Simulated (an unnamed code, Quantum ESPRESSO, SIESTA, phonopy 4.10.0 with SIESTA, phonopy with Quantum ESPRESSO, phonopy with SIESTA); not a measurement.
## LiMo (Pm-3m): zone-centre modes from displaced atoms: force constants by phonopy, SIESTA PBEsol DZP

phonopy 4.10.0 with SIESTA 5.4.2; DFT PBEsol, numerical atomic orbitals (DZP), PseudoDojo norm-conserving pseudopotentials converted to PSML.

The structure was built from a prototype and need not be the compound's stable phase.

It takes space group Pm-3m (No. 221, cubic). The conventional cell has a = 2.957 Å, b = 2.957 Å, c = 2.957 Å, α = 90.00°, β = 90.00°, γ = 90.00°. Li has 8 Mo at 2.56 Å nearest. Nearest to Mo lie 8 Li at 2.56 Å. Farther neighbours are not listed.

Numbers from this step:

| Property | Result |
| --- | --- |
| highest optical zone-centre mode (no LO-TO term) | 543.3 cm⁻¹ |
| lowest optical zone-centre mode | 543.3 cm⁻¹ |

No LO-TO term; unit eigenvectors of the mass-weighted matrix. The modes at Γ (shares of kinetic energy by element, %):

```tsv
mode	frequency (cm⁻¹)	symmetry	Li %	Mo %
1	0.0	T1u	7	93
2	0.0	T1u	7	93
3	0.0	T1u	7	93
4	543.3	T1u	93	7
5	543.3	T1u	93	7
6	543.3	T1u	93	7
```

The highest optical mode goes from 532 cm⁻¹ in the first level to 543 cm⁻¹ in the same cell.

**Question.** Which input gives these results?

The system, level and task follow from the heading and the kind of results. Meshes, cutoffs and thresholds can't be read from the results; these are the ones that the run used.

Contents of phonons.py:

```python
import numpy as np
import phonopy

ph = phonopy.load('phonopy_disp.yaml', produce_fc=False, is_nac=False)
f = np.load('forces.npy')
ph.forces = f - f.mean(axis=1, keepdims=True)
ph.produce_force_constants()
ph.symmetrize_force_constants()
ph.run_qpoints([[0, 0, 0]])
print('THz', np.round(ph.qpoints.frequencies[0], 3))
ph.set_irreps([0, 0, 0], degeneracy_tolerance=0.05)
ph.show_irreps()
```

The run is started by

```
$ python phonons.py
```

Cost of the run (SIESTA, forces on displaced supercells, PBEsol, LiMo, 2 atoms, k-mesh 14×14×14, basis DZP, supercell 1×1×1): 3.9 min of wall time on 2 threads of Arm Neoverse V1, shared host.

[Host names and launcher messages were left out of these logs when they were recorded.]

[Logs are printed without paths, hosts, clocks, repeated set-up lines and the standing remarks that a program may print on its own settings, such as how far it seeks lower states.]

[Hosts, paths, dates, database ids (printed as entryN), source tags and the programs' standing remarks are cut or masked in the printed files.]

[This study's Quantum ESPRESSO runs used version 7.5.]
